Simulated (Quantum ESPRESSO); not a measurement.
# Si/GaP(110) interfaces, stepped through the in-plane cubic lattice constant, part 4 of 10

What law, if any, do the results for Si/GaP(110) interfaces follow against the in-plane cubic lattice constant?

Quantum ESPRESSO 7.5; plane-wave DFT, LDA, GBRV ultrasoft pseudopotentials.

So far. Step 5 (Variable-cell relaxation, 5.332 Å):  The last row is no step: it is a fresh SCF in the final cell with a new plane-wave basis, +1 meV from the row before.

## Step 6: Ground state, 5.332 Å

m0.bulk.in reads:

```
&control
  prefix = 'm0.bulk'
  outdir = './out'
  pseudo_dir = './pseudo'
  calculation = 'scf'
  tprnfor = .true.
/
&system
  ibrav = 0
  nat = 4
  ntyp = 2
  ecutwfc = 40
  ecutrho = 200
  occupations = 'smearing'
  smearing = 'fd'
  degauss = 0.002
  nbnd = 28
/
&electrons
  conv_thr = 1e-09
  mixing_beta = 0.4
  electron_maxstep = 120
/
ATOMIC_SPECIES
  Ga  69.7230  ga_lda_v1.4.uspp.F.UPF
  P   30.9738  p_lda_v1.5.uspp.F.UPF
CELL_PARAMETERS angstrom
  5.33200000000000 0.00000000000000 0.00000000000000
  0.00000000000000 3.77029335700000 0.00000000000000
  0.00000000000000 0.00000000000000 3.84525569100000
ATOMIC_POSITIONS crystal
  Ga  -0.001531263300 0.000000000000 0.000000000000
  P   0.251531071700 0.500000000000 0.000000000000
  Ga  0.498469120500 0.500000000000 0.500000000000
  P   0.751531071200 0.000000000000 0.500000000000
K_POINTS automatic
  6 8 8 0 0 0
```

Command:

```console
> OMP_NUM_THREADS=1 mpirun -n 4 pw.x -nk 4 -in m0.bulk.in > m0.bulk.out
```

The log of the run:

```text
[banner, memory and clock lines left out]
Program PWSCF v.7.5 starts
[citation notice left out]

[...]
Message from routine setup:
[...]
bravais-lattice index     =            0
     lattice parameter (alat)  =      10.0760  a.u.
     unit-cell volume          =     521.6595 (a.u.)^3
     number of atoms/cell      =            4
     number of atomic types    =            2
     number of electrons       =        48.00
     number of Kohn-Sham states=           28
     kinetic-energy cutoff     =      40.0000  Ry
     charge density cutoff     =     200.0000  Ry
     scf convergence threshold =      1.0E-09
     mixing beta               =       0.4000
     number of iterations used =            8  plain     mixing
     Exchange-correlation=  SLA  PZ   NOGX NOGC
                           (   1   1   0   0   0   0   0)

[...]
PseudoPot. # 1 for Ga read from file:
     ./pseudo/ga_lda_v1.4.uspp.F.UPF
     Pseudo is Ultrasoft + core correction, Zval = 19.0
     Generated by new atomic code, or converted to UPF format
     Using radial grid of  871 points,  6 beta functions with:
                l(1) =   0
                l(2) =   0
                l(3) =   1
                l(4) =   1
                l(5) =   2
                l(6) =   2
     Q(r) pseudized with  8 coefficients,  rinner =    1.250   1.250   1.250
                                                       1.250   1.250

     PseudoPot. # 2 for P  read from file:
     ./pseudo/p_lda_v1.5.uspp.F.UPF
     Pseudo is Ultrasoft + core correction, Zval =  5.0
     Generated by new atomic code, or converted to UPF format
     Using radial grid of  903 points,  6 beta functions with:
                l(1) =   0
                l(2) =   0
                l(3) =   1
                l(4) =   1
                l(5) =   2
                l(6) =   2
     Q(r) pseudized with  8 coefficients,  rinner =    1.300   1.300   1.300
                                                       1.300   1.300

     atomic species   valence    mass     pseudopotential
     Ga               19.00    69.72300     Ga( 1.00)
     P                 5.00    30.97380     P ( 1.00)

      4 Sym. Ops. (no inversion) found

[...]
number of k points=   100  Fermi-Dirac smearing, width (Ry)=  0.0020

     Number of k-points >= 100: set verbosity='high' to print them.

     Dense  grid:    24857 G-vectors     FFT dimensions: (  45,  36,  36)

     Smooth grid:    17893 G-vectors     FFT dimensions: (  45,  30,  30)

     Check: negative core charge=   -0.000001

     Initial potential from superposition of free atoms

     starting charge      45.9997, renormalised to      48.0000
     Starting wfcs are   32 randomized atomic wfcs

     per-process dynamical memory:    48.6 Mb

     Self-consistent Calculation

     iteration #  1     ecut=    40.00 Ry     beta= 0.40
     Davidson diagonalization with overlap
     ethr =  1.00E-02,  avg # of iterations =  3.4

     total energy              =    -855.38899502 Ry
     estimated scf accuracy    <      14.26777309 Ry

     iteration #  2     ecut=    40.00 Ry     beta= 0.40
[...]
total energy              =    -861.05801785 Ry
     estimated scf accuracy    <       1.90407754 Ry

     iteration #  3     ecut=    40.00 Ry     beta= 0.40
[...]
total energy              =    -861.11913267 Ry
     estimated scf accuracy    <       0.20759788 Ry

     iteration #  4     ecut=    40.00 Ry     beta= 0.40
[...]
total energy              =    -861.18297847 Ry
     estimated scf accuracy    <       0.01031375 Ry

     iteration #  5     ecut=    40.00 Ry     beta= 0.40
[...]
total energy              =    -861.18567645 Ry
     estimated scf accuracy    <       0.00034303 Ry

     iteration #  6     ecut=    40.00 Ry     beta= 0.40
[...]
c_bands:  1 eigenvalues not converged
     c_bands:  1 eigenvalues not converged
     c_bands:  1 eigenvalues not converged
[...]
total energy              =    -861.18588512 Ry
     estimated scf accuracy    <       0.00022954 Ry

     iteration #  7     ecut=    40.00 Ry     beta= 0.40
[...]
total energy              =    -861.18592088 Ry
     estimated scf accuracy    <       0.00000521 Ry

     iteration #  8     ecut=    40.00 Ry     beta= 0.40
[...]
total energy              =    -861.18592434 Ry
     estimated scf accuracy    <       0.00000419 Ry

     iteration #  9     ecut=    40.00 Ry     beta= 0.40
[...]
total energy              =    -861.18592543 Ry
     estimated scf accuracy    <       0.00000003 Ry

     iteration # 10     ecut=    40.00 Ry     beta= 0.40
[...]
total energy              =    -861.18592549 Ry
     estimated scf accuracy    <          3.3E-09 Ry

     iteration # 11     ecut=    40.00 Ry     beta= 0.40
[...]
End of self-consistent calculation

     Number of k-points >= 100: set verbosity='high' to print the bands.

     the Fermi energy is     8.7878 ev

!    total energy              =    -861.18592549 Ry
     estimated scf accuracy    <          1.5E-10 Ry
     smearing contrib. (-TS)   =      -0.00000000 Ry
     internal energy E=F+TS    =    -861.18592549 Ry

     The total energy is F=E-TS. E is the sum of the following terms:
     one-electron contribution =    -783.47582952 Ry
     hartree contribution      =     408.80228445 Ry
     xc contribution           =    -107.48241341 Ry
     ewald contribution        =    -379.02996702 Ry

     convergence has been achieved in  11 iterations

     Forces acting on atoms (cartesian axes, Ry/au):

     atom    1 type  1   force =     0.00016565    0.00000000    0.00000000
     atom    2 type  2   force =    -0.00017463    0.00000000    0.00000000
     atom    3 type  1   force =     0.00017757    0.00000000    0.00000000
     atom    4 type  2   force =    -0.00016858    0.00000000    0.00000000

     Total force =     0.000343     Total SCF correction =     0.000043
     SCF correction compared to forces is large: reduce conv_thr to get better values

[...]
```

It took 37 s on 4 MPI ranks of Arm Neoverse V1, shared host; peak memory 0.39 GiB; 2.5 min of CPU time.

This step gave:

```
free energy                          : -11717.0314 eV
Fermi energy                         : 8.788 eV
valence top, on the run's zero       : 8.174 eV
conduction bottom, on the run's zero : 9.370 eV
gap by band count                    : 1.197 eV
```

## Step 7: Potential by pp.x, 5.332 Å

m0.bulk.pot.in reads:

```
&inputpp
  prefix = 'm0.bulk'
  outdir = './out'
  filplot = 'm0.bulk.pot.dat'
  plot_num = 11
/
```

Command:

```console
> OMP_NUM_THREADS=1 mpirun -n 4 pp.x -in m0.bulk.pot.in > m0.bulk.pot.out
```

The log of the run:

```text
[banner, memory and clock lines left out]
Program POST-PROC v.7.5 starts

          URL

     ./out/m0.bulk.save/

     IMPORTANT: XC functional enforced from input :
     Exchange-correlation= PZ
                           (   1   1   0   0   0   0   0)
     Any further DFT definition will be discarded
     Please, verify this is what you really want

     Check: negative core charge=   -0.000001

     Calling punch_plot, plot_num =  11
     Writing data to file  m0.bulk.pot.dat
     Message from routine chdens:
     namelist plot not found or invalid, exiting
```

Run time: 0.91 s. Hardware: 4 MPI ranks; peak memory 0.09 GiB; 3.2 s of CPU time.

Electrostatic potential energy of an electron; zero at the highest filled level of the SCF mesh. Potential energy, planar mean against z:

```
z (Å)  potential energy, planar mean (eV)
 0.00                               -10.3
 0.11                               -10.0
 0.21                               -9.08
 0.32                               -7.63
 0.43                               -5.84
 0.53                               -3.96
 0.64                               -2.29
 0.75                               -1.04
 0.85                              -0.308
 0.96                             -0.0745
 1.07                              -0.308
 1.17                               -1.04
 1.28                               -2.29
 1.39                               -3.96
 1.50                               -5.84
 1.60                               -7.63
 1.71                               -9.08
 1.82                               -10.0
 1.92                               -10.3
 2.03                               -10.0
 2.14                               -9.08
 2.24                               -7.63
 2.35                               -5.84
 2.46                               -3.96
 2.56                               -2.29
 2.67                               -1.04
 2.78                              -0.308
 2.88                             -0.0745
 2.99                              -0.308
 3.10                               -1.04
 3.20                               -2.29
 3.31                               -3.96
 3.42                               -5.84
 3.52                               -7.63
 3.63                               -9.08
 3.74                               -10.0
```

(Continued in part 5 of 10.)

[Logs are printed without paths, hosts, clocks, repeated set-up lines and the standing remarks that a program may print on its own settings, such as how far it seeks lower states.]

[Hosts, paths, dates, database ids (printed as entryN), source tags and the programs' standing remarks are cut or masked in the printed files.]

[Maps of the electrostatic potential energy from the unnamed code leave out the sawtooth potential of an applied field or a dipole correction, so their vacuum need not be flat; planar profiles and work functions include it.]
